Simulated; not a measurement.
# 2H-WSTe bilayer (2H stacking) in a perpendicular field, part 3 of 3

Aim: how the 2H-WSTe bilayer (2H stacking) screens a field along its normal, and what the field does to its bands. A positive field points along +c.

Plane-wave DFT, PBE-D3(BJ), built-in PAW.

So far, gap along the path (eV): step 3 (single point, field 0, start network) 0.112; step 4 (field 0.1 V/Å) 0.0721; step 5 (field -0.1 V/Å) 0.167; step 6 (field 0.2 V/Å) 0.0427.

## (7) Single point, field 0.3 V/Å

input.yaml reads:

```yaml
crystal:
  lattice:
    - [3.3250438828, 0.0, 0.0]
    - [-1.6625219414, 2.8795724712, 0.0]
    - [0.0, 0.0, 27.881673997]
  atoms:
    - { symbol: Te, position: [0.3333333333, 0.6666666667, 0.3227926702] }
    - { symbol: W, position: [0.0, 0.0, 0.3916496972] }
    - { symbol: S, position: [0.3333333333, 0.6666666667, 0.4450128481] }
    - { symbol: Te, position: [0.0, 0.0, 0.5549422129] }
    - { symbol: W, position: [0.3333333333, 0.6666666667, 0.623872765] }
    - { symbol: S, position: [0.0, 0.0, 0.6772073298] }
kpoints:
  mp_grid: { grid: [18, 18, 1] }
  band_path:
    path: [[0, 0, 0], [0.5, 0, 0], [0.33333333, 0.33333333, 0], [0, 0, 0]]
    npoints: 16
hamiltonian:
  xc: pbe
  dispersion: d3bj
scf:
  occupations: { method: fermi_dirac, width: 0.02585 }
  convergence: { dr2_threshold: 1.0e-10 }
efield:
  axis: 3
  dipole_correction: true
  ramp_position: 0.9526
  ramp_width: 0.083
  amplitude: 0.3
output:
  write_potential: true
  write_density: true
  volumetric_format: npy
```

On the command line:

```sh
dft run input.yaml --threads 4 --pin off --max-ram 8192MiB --backend cpu --events-out ev --progress --plain --runs-dir out
```

Numbers of over 12 decimals in the logs are rounded to 6 here.

The program printed:

```text
[...]
Crystal: 6 atoms, lattice volume = 266.959 Å³
Basis set: ecut = 420 eV, 5277 PW (Γ)
Bands: 44, of which v1, the nominal top of the filled ones, is band 36 counted from 1 (35 counted from 0)
Symmetry: 6 space group operations
[...]
k-points: 37 of 324 (time reversal used)
[...]
k-point 0: bands = [... 32 lower, 3.0177, 3.0177, 3.0956, 3.9207, 5.3596, 5.3596, 5.5769, 6.4480, ... 4 higher]
  k-point 1: bands = [... 32 lower, 2.8534, 2.9694, 3.1164, 3.8927, 5.3337, 5.3976, 5.6195, 6.1458, ... 4 higher]
  k-point 2: bands = [... 32 lower, 2.5512, 2.8576, 2.9680, 3.7971, 5.2433, 5.4404, 5.4958, 5.8794, ... 4 higher]
  k-point 36: bands = [... 32 lower, 0.6178, 1.6564, 2.3701, 3.5548, 4.0676, 5.0032, 5.2756, 5.9790, ... 4 higher]
[key lines of the parts left out:]
SCF converged after 21 iterations
Free energy (F): -36538.349334 eV
Fermi energy:    3.917638 eV
Dipole field:    D = 0.038847 V/Å  (p = 0.057312 e·Å, saw-weighted, corrected)
```

It took 46 s on 4 threads of AMD EPYC (Zen 3), shared host; peak memory 0.89 GiB.

The dipole is 0.0573 e·Å, 0.193 e·Å from its value without field.

## (8) Response, atoms held

This step: plane-wave DFT, PBE-D3(BJ), built-in PAW; response to a field along the normal, atoms held.

The dipoles give the slope, and the difference of two potentials shows where the field is screened.

This step gave:

```
equivalent conductor thickness p/(ε₀AE) : 11.96 Å
distance between the outer atoms        : 9.882 Å
```

The dipole of the cell by applied field:

```
applied field (V/Å)  dipole of the cell (e·Å)
             -0.100                    -0.199
              0.000                    -0.136
              0.100                   -0.0723
              0.200                  -0.00773
              0.300                    0.0573
```

Local field over the applied field, running mean. From the potentials at -0.1 and 0.1 V/Å; running mean over 2.8 Å. The local field over applied field by z:

z (Å), local field over applied field and a bar:
```
      4.5      0.996 ##############################
      5.0      0.988 ##############################
      5.5      0.969 #############################
      6.0      0.923 ############################
      6.5      0.830 #########################
      7.0      0.689 #####################
      7.5      0.529 ################
      8.0      0.365 ###########
      8.5      0.212 ######
      9.0      0.100 ###
      9.5      0.048 #
     10.0      0.027 
     10.5      0.019 
     11.0      0.023 
     11.5      0.034 
     12.0      0.046 #
     12.5      0.066 #
     13.0      0.088 ##
     13.5      0.099 ##
     14.0      0.099 ##
     14.5      0.086 ##
     15.0      0.060 #
     15.5      0.035 #
     16.0      0.023 
     16.5      0.020 
     17.0      0.018 
     17.5      0.030 
     18.0      0.055 #
     18.5      0.109 ###
     19.0      0.215 ######
     19.5      0.363 ###########
     20.0      0.528 ################
     20.5      0.686 ####################
     21.0      0.829 #########################
     21.5      0.925 ############################
     22.0      0.971 #############################
     22.5      0.990 ##############################
     23.0      0.996 ##############################
     23.5      0.999 ##############################
```

Electrons, planar mean, per unit field. The induced electron density by z:

```
z (Å)  induced electron density (e/Å³ per V/Å)
  4.5                                   1.4e-5
  5.0                                   4.3e-5
  5.5                                   1.2e-4
  6.0                                   3.3e-4
  6.5                                   8.2e-4
  7.0                                  0.00187
  7.5                                  0.00327
  8.0                                  0.00301
  8.5                                   8.3e-4
  9.0                                   6.8e-4
  9.5                                   3.3e-4
 10.0                                  -6.9e-4
 10.5                                  -3.4e-4
 11.0                                   7.4e-4
 11.5                                  -6.0e-5
 12.0                                  -2.1e-4
 12.5                                  -3.3e-4
 13.0                                  -8.1e-4
 13.5                                  -4.5e-4
 14.0                                   5.1e-4
 14.5                                   7.8e-4
 15.0                                   3.2e-4
 15.5                                   3.0e-4
 16.0                                   1.0e-4
 16.5                                  -4.9e-4
 17.0                                  -1.4e-6
 17.5                                   5.9e-5
 18.0                                   4.0e-4
 18.5                                 -0.00103
 19.0                                  -5.1e-4
 19.5                                 -0.00278
 20.0                                 -0.00351
 20.5                                 -0.00195
 21.0                                  -8.1e-4
 21.5                                  -3.0e-4
 22.0                                  -1.1e-4
 22.5                                  -3.7e-5
 23.0                                  -1.2e-5
 23.5                                  -4.1e-6
```

The smaller of the gaps on the path and on the k-mesh, counted as 0 under 0.03 eV. The gap by applied field:

```
applied field (V/Å)  gap (eV)
             -0.100     0.167
              0.000     0.112
              0.100    0.0721
              0.200    0.0427
              0.300         0
```

By hand: between -0.1 and 0.1 V/Å the dipole changes by 0.1266 e·Å, a slope of 0.6328 e·Å²/V. A perfect conductor of thickness t has p = ε₀AEt, so t = 180.95 × 0.6328 / 9.575 = 11.96 Å (e/ε₀ = 180.95 V·Å, A in Å²).

The induced dipole is that of a conductor 11.96 Å thick.

## (9) What came out

| Quantity | Value |
| --- | --- |
| gap without field | 0.112 eV |
| ionisation energy, upper face | 5.70 eV |
| electron affinity, upper face | 5.59 eV |
| step between the vacuum levels | 2.57 eV |
| equivalent conductor thickness, atoms held | 12.0 Å |

What this shows: The induced dipole equals that of a perfect conductor 11.96 Å thick, while the outer atoms lie 9.88 Å apart; an out-of-plane ε follows only once a thickness t is chosen, by 1 − 1/ε = 11.96 Å / t. The two faces differ: the vacuum level above lies 2.57 eV higher than the one below. The gap of 0.11 eV is closed at 0.3 V/Å. With the field reversed the gap is 0.17 eV at -0.1 V/Å. Semilocal functionals give gaps that are too small, and excitons are not included. Spin-orbit coupling is left out, which matters for the bands of elements this heavy.

[Logs are printed without paths, hosts, clocks, repeated set-up lines and the standing remarks that a program may print on its own settings, such as how far it seeks lower states.]

[Hosts, paths, dates, database ids (printed as entryN), source tags and the programs' standing remarks are cut or masked in the printed files.]

[Maps of the electrostatic potential energy from the program leave out the sawtooth potential of an applied field or a dipole correction, so their vacuum need not be flat; planar profiles and work functions include it.]
